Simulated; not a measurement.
**LiAl2 in the C11b ordering: lattice stability ahead of a resistivity run**

The plan: relax LiAl2 in the C11b ordering, check its phonons, and, if the lattice is stable, compute its Eliashberg function and ρ(T).

Method: DFT PBE, scalar-relativistic, plane waves, PAW.

The structure was built from a prototype and need not be the compound's stable phase.

## Step 1: The starting structure

It takes space group I4/mmm (No. 139, tetragonal). Conventional cell: a = 3.311 Å, b = 3.311 Å, c = 9.934 Å, α = 90.00°, β = 90.00°, γ = 90.00°. Nearest to Li lie 8 Al at 2.87 Å. Al has 4 Li at 2.87 Å and 4 Al at 2.87 Å nearest. Farther neighbours are not listed.

## Step 2: Relaxation

The structure is brought to rest under this functional.

Contents of input.yaml:

```yaml
crystal:
  lattice:
    - [3.31147, 0.0, 0.0]
    - [0.0, 3.31147, 0.0]
    - [1.65573, 1.65573, 4.9672]
  atoms:
    - { symbol: Li, position: [0.0, 0.0, 0.0] }
    - { symbol: Al, position: [0.66666667, 0.66666667, 0.66666667] }
    - { symbol: Al, position: [0.33333333, 0.33333333, 0.33333333] }
kpoints:
  mp_grid: { grid: [10, 10, 10] }
hamiltonian:
  xc: pbe
scf:
  occupations: { method: gaussian, width: 0.1 }
output:
  forces: true
  stress: true
  eigenvalues: true
  write_density: true
  write_potential: true
  elf: true
  volumetric_format: npy
relax:
  adjacent_minimum: "off"
  f_tol: 0.005
  max_steps: 80
  cell: { stress_tol: 0.05 }
```

Started as:

```
$ dft run input.yaml --threads 4 --pin off --max-ram 8192MiB --backend cpu --events-out ev --progress --plain --runs-dir out
```

Numbers of over 12 decimals in the logs are rounded to 6 here.

Output:

```text
Engine: dft, x86_64-unknown-linux-gnu
Pseudopotentials: kind: paw
Pseudopotential: Li, paw, valence charge 3, recommended cutoff 420 eV (normal), Li.paw
Pseudopotential: Al, paw, valence charge 3, recommended cutoff 420 eV (normal), Al.paw
Functional definition: PBE
  parameter kappa = 0.804
  parameter beta = 0.066725
  exchange = pbe_x(kappa = kappa, mu = beta*pi^2/3)
  correlation = pbe_c(beta = beta)
Crystal: 3 atoms, lattice volume = 54.469 Å³
Basis set: ecut = 420 eV, 1093 PW (Γ), exchange–correlation on 48×48×80 points (8 copies of the dense FFT grid, shifted against one another)
Bands: 9, of which v1, the nominal top of the filled ones, is band 5 counted from 1 (4 counted from 0)
Symmetry: 16 space group operations
Space group: I4/mmm (ITA 139), of the structure as read, at distance tolerance 3.8e-5 Å
k-points: 102 of 1000
Non-local potential: Li, projectors of the file, l = 0: 3, l = 1: 2, l = 2: 1
Non-local potential: Al, projectors of the file, l = 0: 2, l = 1: 2, l = 2: 1
PAW form: soft (Blöchl's): semilocal exchange-correlation on the pseudo side does not see the compensation charge
PAW one-centre angular grid: Li, 110 points (default); XC on 64 Gauss nodes
PAW one-centre angular grid: Al, 110 points (default); XC on 64 Gauss nodes
Initial density: superposition of atomic densities (neutral atoms: chi_scale 0, normalization atom), corrected by the library's trained network
Initial wavefunctions: pseudopotential atomic-orbital guess
Functional: x = pbe(κ = 0.804, μ = 0.219515), c = pbe(β = 0.066725)
SCF iter   1: F=—  HF=-1279.669317 eV  |F-HF|=—  |Δ(HF+E_count)|=         —  Δρ=1.06e-3  dr2=7.68e-4  ethr=1.77e-3  ⟨swp⟩=5.1  Hψ=6840  notcnv=0
preconditioner: auto → Kerker (q_TF=auto, 2.021 Å⁻¹)  [metal: Δε(μ)=0.040 eV  Ē_g=7.075 eV  σ=0.100 eV  W_gap=0.22  n_scr=10 (ndim 8)  ℏωp=13.3 eV  f_vac=0.000  D(μ)=0.72/eV (n_scr^D=2)]
SCF iter   2: F=—  HF=-1279.669185 eV  |F-HF|=—  |Δ(HF+E_count)|=   1.32e-4  Δρ=6.66e-4  dr2=3.20e-4  ethr=8.53e-6  ⟨swp⟩=1.0  Hψ=1735  notcnv=0
SCF iter   3: F=—  HF=-1279.669140 eV  |F-HF|=—  |Δ(HF+E_count)|=   4.50e-5  Δρ=4.59e-5  dr2=1.17e-6  ethr=3.56e-6  ⟨swp⟩=2.0  Hψ=1209  notcnv=0
SCF iter   4: F=—  HF=-1279.669103 eV  |F-HF|=—  |Δ(HF+E_count)|=   3.67e-5  Δρ=1.28e-5  dr2=1.07e-7  ethr=1.30e-8  ⟨swp⟩=2.1  Hψ=1293  notcnv=0
iter 5 did not close the SCF: its close was put off for the readings that it lacked (scf_convergence_deferred on its scf_iter line)
SCF iter   5: F=-1279.669103 eV  HF=-1279.669103 eV  |F-HF|=5.90e-10  |Δ(HF+E_count)|=   1.72e-8  Δρ=3.30e-6  dr2=7.46e-9  ethr=1.19e-9  ⟨swp⟩=2.0  Hψ=1105  notcnv=0
SCF iter   6: F=-1279.669103 eV  HF=-1279.669103 eV  |F-HF|=8.41e-12  |Δ(HF+E_count)|=  9.71e-11  Δρ=4.07e-7  dr2=9.73e-11  ethr=8.29e-11  ⟨swp⟩=5.2  Hψ=4462  notcnv=0
SCF 1 converged in 6 iterations: F = -1279.669103 eV  dr2 = 9.73e-11
  greatest PAW one-centre occupation: 1.000 electrons in one spin orbital (limit 2), on the Li atom at site 0 (counted from 0), in its partial waves of l = 0
relax step   1: F+E_penalty+E_count = -1279.66910335 eV  Δ(F+E_penalty+E_count) = +0.000e0 eV  max|allowed force component| = 1.642e-1 eV/Å  Δτ_max = 0.0000 Å  P = -3.955 GPa  Ω = 54.469 Å³  (6 SCF iters, dr2 threshold 1.00e-7 eV, accepted)
Crystal: 3 atoms, lattice volume = 48.350 Å³
Basis set: ecut = 420 eV, 963 PW (Γ), exchange–correlation on 48×48×80 points (8 copies of the dense FFT grid, shifted against one another)
Initial density: handed on by an earlier stage of this run
Initial wavefunctions: those handed on with the density
iter 1 solved again at ethr=5.98e-5 eV; its pass at ethr=3.10e-3 eV (dr2=5.38e-3 eV) is discarded
SCF iter   1: F=—  HF=-1279.744968 eV  |F-HF|=—  |Δ(HF+E_count)|=         —  Δρ=2.74e-3  dr2=5.50e-3  ethr=5.98e-5  ⟨swp⟩=1.0  Hψ=7631  notcnv=0
preconditioner: auto → none  [metal: Δε(μ)=0.042 eV  Ē_g=7.593 eV  σ=0.100 eV  W_gap=0.22  n_scr=2 (ndim 8)  ℏωp=14.1 eV  f_vac=0.000  D(μ)=1.14/eV (n_scr^D=2)]
SCF iter   2: F=—  HF=-1279.741340 eV  |F-HF|=—  |Δ(HF+E_count)|=   3.63e-3  Δρ=1.27e-3  dr2=1.03e-3  ethr=5.98e-5  ⟨swp⟩=1.2  Hψ=990  notcnv=0
SCF iter   3: F=—  HF=-1279.740573 eV  |F-HF|=—  |Δ(HF+E_count)|=   7.67e-4  Δρ=5.08e-4  dr2=5.60e-4  ethr=1.15e-5  ⟨swp⟩=2.0  Hψ=1177  notcnv=0
SCF iter   4: F=—  HF=-1279.740406 eV  |F-HF|=—  |Δ(HF+E_count)|=   1.68e-4  Δρ=7.56e-5  dr2=4.40e-6  ethr=6.22e-6  ⟨swp⟩=1.8  Hψ=1108  notcnv=0
SCF iter   5: F=—  HF=-1279.740367 eV  |F-HF|=—  |Δ(HF+E_count)|=   3.83e-5  Δρ=6.89e-6  dr2=1.67e-8  ethr=3.33e-9  ⟨swp⟩=6.3  Hψ=5565  notcnv=0
SCF iter   6: F=-1279.740367 eV  HF=-1279.740367 eV  |F-HF|=4.66e-10  |Δ(HF+E_count)|=   5.39e-9  Δρ=1.40e-6  dr2=5.92e-10  ethr=1.86e-10  ⟨swp⟩=4.1  Hψ=3909  notcnv=0
SCF 2 converged in 6 iterations: F = -1279.740367 eV  dr2 = 5.92e-10
relax step   2: F+E_penalty+E_count = -1279.74036743 eV  Δ(F+E_penalty+E_count) = -7.126e-2 eV  max|allowed force component| = 1.013e-1 eV/Å  Δτ_max = 0.0037 Å  P = +0.944 GPa  Ω = 48.350 Å³  energy of the carried Pulay correction = +1.484e-3 eV  (6 SCF iters, dr2 threshold 3.00e-7 eV, accepted)
Crystal: 3 atoms, lattice volume = 49.167 Å³
Basis set: ecut = 420 eV, 979 PW (Γ), exchange–correlation on 48×48×80 points (8 copies of the dense FFT grid, shifted against one another)
iter 1 solved again at ethr=6.47e-6 eV; its pass at ethr=3.10e-3 eV (dr2=5.82e-4 eV) is discarded
SCF iter   1: F=—  HF=-1279.745316 eV  |F-HF|=—  |Δ(HF+E_count)|=         —  Δρ=6.52e-4  dr2=6.05e-4  ethr=6.47e-6  ⟨swp⟩=1.9  Hψ=7531  notcnv=0
preconditioner: auto → none  [metal: Δε(μ)=0.043 eV  Ē_g=7.507 eV  σ=0.100 eV  W_gap=0.23  n_scr=2 (ndim 8)  ℏωp=14.0 eV  f_vac=0.000  D(μ)=1.11/eV (n_scr^D=2)]
SCF iter   2: F=—  HF=-1279.745117 eV  |F-HF|=—  |Δ(HF+E_count)|=   1.98e-4  Δρ=2.92e-4  dr2=1.10e-4  ethr=6.47e-6  ⟨swp⟩=1.9  Hψ=1142  notcnv=0
SCF iter   3: F=—  HF=-1279.745041 eV  |F-HF|=—  |Δ(HF+E_count)|=   7.60e-5  Δρ=1.40e-4  dr2=1.06e-5  ethr=1.22e-6  ⟨swp⟩=1.9  Hψ=1119  notcnv=0
SCF iter   4: F=—  HF=-1279.745032 eV  |F-HF|=—  |Δ(HF+E_count)|=   9.15e-6  Δρ=2.61e-5  dr2=3.51e-7  ethr=1.18e-7  ⟨swp⟩=1.0  Hψ=925  notcnv=0
SCF iter   5: F=-1279.745032 eV  HF=-1279.745032 eV  |F-HF|=1.56e-9  |Δ(HF+E_count)|=   2.94e-7  Δρ=2.64e-6  dr2=2.88e-9  ethr=3.33e-9  ⟨swp⟩=7.2  Hψ=4539  notcnv=0
SCF 3 converged in 5 iterations: F = -1279.745032 eV  dr2 = 2.88e-9
relax step   3: F+E_penalty+E_count = -1279.74503167 eV  Δ(F+E_penalty+E_count) = -4.664e-3 eV  max|allowed force component| = 3.940e-3 eV/Å  Δτ_max = 0.0121 Å  P = -0.061 GPa  Ω = 49.167 Å³  energy of the carried Pulay correction = +1.276e-3 eV  (5 SCF iters, dr2 threshold 3.00e-7 eV, accepted)
[... from here on, the SCF cycles and remarks between the steps are left out ...]
relax step   4: F+E_penalty+E_count = -1279.74624535 eV  Δ(F+E_penalty+E_count) = -1.214e-3 eV  max|allowed force component| = 2.587e-2 eV/Å  Δτ_max = 0.0019 Å  P = -0.029 GPa  Ω = 49.134 Å³  energy of the carried Pulay correction = +1.284e-3 eV  (4 SCF iters, dr2 threshold 3.00e-7 eV, accepted)
relax step   5: F+E_penalty+E_count = -1279.74883644 eV  Δ(F+E_penalty+E_count) = -2.591e-3 eV  max|allowed force component| = 5.342e-2 eV/Å  Δτ_max = 0.0111 Å  P = +0.097 GPa  Ω = 49.298 Å³  energy of the carried Pulay correction = +1.243e-3 eV  (5 SCF iters, dr2 threshold 2.47e-7 eV, accepted)
relax step   6: F+E_penalty+E_count = -1279.75861832 eV  Δ(F+E_penalty+E_count) = -9.782e-3 eV  max|allowed force component| = 8.115e-2 eV/Å  Δτ_max = 0.0276 Å  P = +0.269 GPa  Ω = 49.669 Å³  energy of the carried Pulay correction = +1.149e-3 eV  (5 SCF iters, dr2 threshold 1.78e-7 eV, accepted)
relax step   7: F+E_penalty+E_count = -1279.76081695 eV  Δ(F+E_penalty+E_count) = -2.199e-3 eV  max|allowed force component| = 1.110e-3 eV/Å  Δτ_max = 0.0120 Å  P = -0.041 GPa  Ω = 49.716 Å³  energy of the carried Pulay correction = +1.138e-3 eV  (4 SCF iters, dr2 threshold 3.00e-7 eV, accepted)
relax step   8: F+E_penalty+E_count = -1279.75206146 eV  Δ(F+E_penalty+E_count) = +8.755e-3 eV  max|allowed force component| = 2.272e-1 eV/Å  Δτ_max = 0.0321 Å  P = +0.705 GPa  Ω = 48.928 Å³  energy of the carried Pulay correction = +1.336e-3 eV  (5 SCF iters, dr2 threshold 1.18e-7 eV, rejected (line search))
relax step   9: F+E_penalty+E_count = -1279.76091767 eV  Δ(F+E_penalty+E_count) = -1.007e-4 eV  max|allowed force component| = 7.967e-3 eV/Å  Δτ_max = 0.0010 Å  P = -0.018 GPa  Ω = 49.738 Å³  energy of the carried Pulay correction = +1.132e-3 eV  (8 SCF iters, accepted)
relax step  10: F+E_penalty+E_count = -1279.76095236 eV  Δ(F+E_penalty+E_count) = -3.469e-5 eV  max|allowed force component| = 3.226e-4 eV/Å  Δτ_max = 0.0013 Å  P = -0.000 GPa  Ω = 49.701 Å³  energy of the carried Pulay correction = +1.141e-3 eV  (4 SCF iters, dr2 threshold 3.97e-9 eV, accepted)
Basis set: ecut = 420 eV, 967 PW (Γ), exchange–correlation on 48×48×72 points (8 copies of the dense FFT grid, shifted against one another)
Initial wavefunctions: pseudopotential atomic-orbital guess (no wavefunctions were taken with the density)
iter 1 solved again at ethr=3.63e-9 eV; its pass at ethr=3.10e-3 eV (dr2=3.27e-7 eV) is discarded
SCF iter   1: F=—  HF=-1279.761041 eV  |F-HF|=—  |Δ(HF+E_count)|=         —  Δρ=8.88e-5  dr2=1.98e-7  ethr=3.63e-9  ⟨swp⟩=3.1  Hψ=9510  notcnv=0
preconditioner: auto → Kerker (q_TF=auto, 2.052 Å⁻¹)  [metal: Δε(μ)=0.051 eV  Ē_g=7.419 eV  σ=0.100 eV  W_gap=0.27  n_scr=10 (ndim 8)  ℏωp=13.9 eV  f_vac=0.000  D(μ)=1.10/eV (n_scr^D=10)]
SCF iter   2: F=—  HF=-1279.761010 eV  |F-HF|=—  |Δ(HF+E_count)|=   3.14e-5  Δρ=4.57e-5  dr2=5.34e-8  ethr=2.20e-9  ⟨swp⟩=2.3  Hψ=1349  notcnv=0
SCF iter   3: F=—  HF=-1279.761014 eV  |F-HF|=—  |Δ(HF+E_count)|=   3.79e-6  Δρ=1.83e-6  dr2=4.67e-10  ethr=5.93e-10  ⟨swp⟩=2.0  Hψ=1379  notcnv=0
SCF iter   4: F=—  HF=-1279.761014 eV  |F-HF|=—  |Δ(HF+E_count)|=   2.84e-9  Δρ=3.09e-7  dr2=5.36e-11  ethr=1.00e-12  ⟨swp⟩=5.2  Hψ=3358  notcnv=0
SCF iter   5: F=-1279.761014 eV  HF=-1279.761014 eV  |F-HF|=1.82e-12  |Δ(HF+E_count)|=  3.98e-11  Δρ=4.71e-8  dr2=1.02e-12  ethr=1.00e-12  ⟨swp⟩=5.0  Hψ=2958  notcnv=0
SCF 11 converged in 5 iterations: F = -1279.761014 eV  dr2 = 1.02e-12
relax step  11: F+E_penalty+E_count = -1279.76101381 eV  Δ(F+E_penalty+E_count) = -6.145e-5 eV  max|allowed force component| = 2.161e-4 eV/Å  Δτ_max = 0.0000 Å  P = +0.004 GPa  Ω = 49.701 Å³  stress off target by 2.29e-2 GPa  SCF on the basis re-selected at this cell (its energy is not comparable with the rows above)  (5 SCF iters)
basis re-selected at this cell: Δ(F+E_penalty+E_count) = -6.145e-5 eV, ΔP = +0.004 GPa vs the last step (what re-selecting the basis moved, of the pressure what is left beyond the Pulay correction that the steps carried, after the strain that the cell walked since its last selection, with what the two solves' SCF thresholds leave and, on support functions, any second-order correction that the steps lacked; it is no measure of the basis error at this ecutwfc). The dense FFT grid was sized anew with the basis: this SCF ran on 24×24×36 points, the steps before it on 24×24×40, so part of this shift can come from that change (see relax.cell in the input reference). [rest of the remark cut]
SCF converged after 5 iterations
Free energy (F): -1279.761014 eV
Harris-Foulkes:  -1279.761014 eV  (|F-HF|=1.82e-12)
Internal energy: -1279.755517 eV  (E = F + TS)
E sigma→0 (E₀):  -1279.758266 eV
Entropy (-TS):   -0.005496 eV (-1.832 meV/atom)
Fermi energy:    5.850815 eV
--- Per-component energies (eV) ---
  E_band       = -66.722041
  E_kinetic    = 65.442522
  E_local      = -107.114800  (includes V_loc(G=0)·N_el)
  E_nonlocal   = -11.892811
  E_hartree    = 38.579575
  E_xc         = -89.066094
  E_vxc        = -70.240893  (∫ρ·V_xc dr)
  E_paw        = -955.747696  (= ΣΔE_a)
  E_vpaw       = -20.075224  (= ΣTr[D̂ρ^β])
  E_aug_tail   = 0.000009  (compensation charges beyond the density's cutoff)
  E_ewald      = -219.956223
  E_smearing   = -0.005496  (= −TS)
  E_closure    = 0.000000  (closes the sum)
  Σ components = -1279.761014   (vs F -1279.761014, Δ=0.00e0)
--- Forces (eV/Å), atoms counted from 1 ---
  atom   1  Li    -0.00000000     0.00000000     0.00000000
  atom   2  Al    -0.00000000    -0.00000000     0.00021607
  atom   3  Al     0.00000000     0.00000000    -0.00021607
  max |Σ_I F_I| component: 8.13e-20 eV/Å
--- Stress (GPa, compression-positive) ---
        0.017655      -0.000000       0.000000
       -0.000000       0.017655       0.000000
        0.000000       0.000000      -0.022869
  P = ⅓ Tr σ = 0.0041 GPa (0.041 kbar)
--- Band table (eV; the first three rows and the last of 102) ---
  k-point 0: bands = ["-40.2242", "-3.5660", "4.1349", "4.3549", "8.6229", "8.6229", "10.0322", "10.0322", "10.3652"]
  k-point 1: bands = ["-40.2242", "-3.5038", "2.9069", "5.7029", "8.3728", "8.3728", "10.1760", "10.4298", "10.4298"]
  k-point 2: bands = ["-40.2242", "-3.3227", "1.7247", "7.2242", "7.9673", "7.9673", "9.8163", "11.1928", "11.2772"]
  k-point 101: bands = ["-40.2202", "2.2270", "2.4885", "2.8296", "3.6686", "5.8088", "6.3063", "7.4214", "9.9345"]
--- Relaxed structure (10 steps of the walk, 9 accepted, 1 SCFs on fresh bases) ---
  F+E_penalty+E_count = -1279.76101381 eV   max|allowed force component| = 2.161e-4 eV/Å   (the final SCF, on the basis selected at the relaxed cell)
  cell:  # Å, volume = 49.7007 Å³
    - [3.415462, -4.3261405224961454e-13, 1.7190078018959567e-6]
    - [-4.3261405230029823e-13, 3.415462, 1.71900780199666e-6]
    - [1.707729, 1.707729, 4.260527]
  atoms:
    - { symbol: Li, position: [0, 0, 0] }
    - { symbol: Al, position: [0.668290, 0.668290, 0.663420] }
    - { symbol: Al, position: [0.331710, 0.331710, 0.336580] }
```

Wall time 7.9 s (4 threads of Intel Xeon Platinum 8488C (Sapphire Rapids), shared host); peak memory 0.44 GiB.

Relaxation path:

```
step  energy less that of the first step (eV)  largest force component (eV/Å)  pressure (GPa)  volume (Å³)
   1                                   0.0000                          0.1642           -3.95        54.47
   2                                  -0.0713                          0.1013            0.94        48.35
   3                                  -0.0759                          0.0039           -0.06        49.17
   4                                  -0.0771                          0.0259           -0.03        49.13
   5                                  -0.0797                          0.0534            0.10        49.30
   6                                  -0.0895                          0.0811            0.27        49.67
   7                                  -0.0917                          0.0011           -0.04        49.72
   8                                  -0.0830                          0.2272            0.70        48.93
   9                                  -0.0918                          0.0080           -0.02        49.74
  10                                  -0.0918                          0.0003            0.00        49.70
 11*                                  -0.0919                          0.0002            0.00        49.70
```

Relaxation steps marked * repeat the geometry before them on a plane-wave basis chosen anew for their cell, so energy and pressure can jump there. Relaxation step 8 was tried and not accepted.

The run keeps the 16 symmetry operations that it works with, so distortions that break them were not tested.

```
     cell as run  before  after   change
           a (Å)   3.311  3.415   +3.1 %
           b (Å)   3.311  3.415   +3.1 %
           c (Å)   5.491  4.897  -10.8 %
           α (°)   72.45  69.59   -3.9 %
           β (°)   72.45  69.59   -3.9 %
volume (Å³/atom)   18.16  16.57   -8.8 %
```

The atoms that moved most (Å, as changes of fractional coordinates times the final cell):

```
atom     dx     dy      dz  length
 Al2  0.000  0.000  -0.014   0.014
 Al3  0.000  0.000   0.014   0.014
```

Final coordinates:

```xyz
3
Lattice="3.4155 0.0000 0.0000 0.0000 3.4155 0.0000 1.7077 1.7077 4.2605" Properties=species:S:1:pos:R:3 pbc="T T T"
Li    0.0000    0.0000    0.0000
Al    3.4155    3.4155    2.8265
Al    1.7077    1.7077    1.4340
```

Numbers from this step:

```yaml
pressure: 0.004147 GPa
volume_per_atom: 16.57 Å³
metallic_on_mesh: yes
gap_on_the_k_mesh: 0 eV
```

Electrostatic potential energy in the ac plane of the cell as run, not the conventional one, at fractional y = 0.332, with atoms of Al within 0.2 Å of it. With pseudopotentials it is smooth inside the atoms' cores, unlike the true potential.

Values in eV, 20 rows by 14 columns, each cell a mean:
```
  6   6   6   6   7   6   6   6   6   6   6   6   6   6
  5   5   6   6   6   6   5   5   5   5   5   6   6   6
  6   6   6   6   6   5   4   3   3   3   4   5   6   6
  6   6   6   6   6   5   4   2   1   1   3   4   5   6
  7   7   7   7   6   5   4   2   1   0   2   3   5   6
  7   7   7   7   7   6   5   3   2   1   2   3   5   6
  6   6   6   6   6   6   6   5   4   3   3   4   5   6
  6   5   4   4   5   5   6   6   5   5   5   5   6   6
  4   1  -1  -2  -1   1   3   5   6   6   6   6   6   5
  1  -4  -8 -10 -10  -7  -3   3   5   7   7   7   6   5
 -1  -8 -12 -11 -10 -11 -10  -3   3   6   7   7   7   5
 -1 -10 -11  -6  -3  -5 -11 -10  -2   4   7   7   7   5
  0  -9 -11  -4   1   1  -5 -12  -7   1   6   7   7   6
  2  -5 -12  -7  -1   1  -3 -11 -10  -1   5   7   7   6
  5  -1  -8 -11  -7  -5  -7 -12 -10  -2   4   7   7   7
  6   4  -2  -9 -12 -12 -12 -12  -8  -1   4   7   7   7
  7   6   4   0  -4  -8  -9  -7  -2   2   5   7   7   7
  7   7   6   5   3   1   0   1   2   4   6   7   7   7
  7   7   7   6   6   5   5   5   5   6   7   7   7   7
  6   6   7   7   7   6   6   6   6   7   7   7   7   6
```
Columns run along a (3.4 Å; values clipped at the 3rd and 97th percentile), rows up along c (4.9 Å). Atoms in or near the plane, at fractional coordinates: Al at (0.33, 0.34).

Valence density in the ac plane of the cell as run, not the conventional one, at fractional y = 0.332, with atoms of Al within 0.2 Å of it. It is the smooth field of the valence electrons, not physical close to the nuclei.

Ten even steps from '0' (0.07 e/Å³) to '9' (0.22 e/Å³), each cell a mean:
```
00123566654210
00013456654310
00113456665321
11123456665432
21123456666532
22223456666543
33334456666654
54445566666665
66666666666666
77777776666667
89999987665667
99999998765567
99866799765567
88532369865457
87410037865456
77300015775445
67410003675434
57620003665333
46752124665323
35676556764322
23578888864211
12468999864211
01246898764210
00135677753210
00124567653210
```
Columns run along a (3.4 Å), rows up along c (4.9 Å). Atoms in or near the plane, at fractional coordinates: Al at (0.33, 0.34).

ELF in the ac plane of the cell as run, not the conventional one, at fractional y = 0.332, with atoms of Al within 0.2 Å of it. It is the smooth field of the valence electrons, not physical close to the nuclei.

Values, 20 rows by 14 columns, each cell a mean:
```
0.11 0.14 0.23 0.40 0.56 0.65 0.71 0.74 0.73 0.69 0.60 0.47 0.31 0.18
0.13 0.13 0.19 0.34 0.50 0.61 0.67 0.71 0.71 0.68 0.62 0.51 0.36 0.22
0.19 0.16 0.21 0.33 0.47 0.57 0.63 0.67 0.68 0.66 0.62 0.55 0.44 0.31
0.30 0.26 0.28 0.36 0.47 0.55 0.60 0.63 0.63 0.63 0.62 0.58 0.51 0.41
0.45 0.41 0.40 0.44 0.50 0.55 0.59 0.60 0.60 0.59 0.60 0.59 0.57 0.52
0.54 0.52 0.51 0.52 0.55 0.58 0.60 0.60 0.58 0.58 0.59 0.60 0.59 0.57
0.61 0.60 0.60 0.60 0.61 0.61 0.61 0.59 0.57 0.56 0.56 0.58 0.60 0.61
0.65 0.67 0.67 0.67 0.67 0.66 0.63 0.60 0.56 0.53 0.52 0.55 0.58 0.62
0.67 0.70 0.68 0.66 0.68 0.69 0.68 0.62 0.55 0.49 0.47 0.49 0.55 0.61
0.66 0.65 0.56 0.46 0.48 0.57 0.65 0.64 0.57 0.49 0.43 0.44 0.50 0.59
0.63 0.55 0.33 0.16 0.14 0.24 0.45 0.62 0.59 0.50 0.42 0.41 0.46 0.56
0.59 0.46 0.18 0.06 0.13 0.09 0.15 0.45 0.58 0.54 0.44 0.40 0.43 0.52
0.57 0.46 0.17 0.09 0.39 0.33 0.08 0.22 0.49 0.56 0.48 0.40 0.41 0.49
0.55 0.52 0.28 0.08 0.26 0.34 0.11 0.14 0.42 0.56 0.51 0.42 0.40 0.45
0.52 0.57 0.47 0.22 0.09 0.09 0.06 0.17 0.43 0.58 0.54 0.44 0.39 0.42
0.47 0.57 0.61 0.52 0.36 0.25 0.24 0.39 0.55 0.62 0.56 0.45 0.38 0.38
0.39 0.50 0.61 0.69 0.71 0.70 0.70 0.71 0.71 0.67 0.58 0.45 0.36 0.33
0.31 0.41 0.53 0.66 0.74 0.79 0.81 0.80 0.76 0.69 0.58 0.45 0.34 0.28
0.23 0.31 0.44 0.58 0.69 0.76 0.79 0.79 0.76 0.69 0.58 0.44 0.31 0.23
0.15 0.21 0.33 0.50 0.63 0.71 0.75 0.77 0.74 0.69 0.59 0.44 0.29 0.19
```
Columns run along a (3.4 Å), rows up along c (4.9 Å). Atoms in or near the plane, at fractional coordinates: Al at (0.33, 0.34).

The largest force is now 2.2e-4 eV/Å and the largest stress component 0.023 GPa.

(Part 1 of 3 ends here.)

[Logs are printed without paths, hosts, clocks, repeated set-up lines and the standing remarks that a program may print on its own settings, such as how far it seeks lower states.]

[Hosts, paths, dates, database ids (printed as entryN), source tags and the programs' standing remarks are cut or masked in the printed files.]
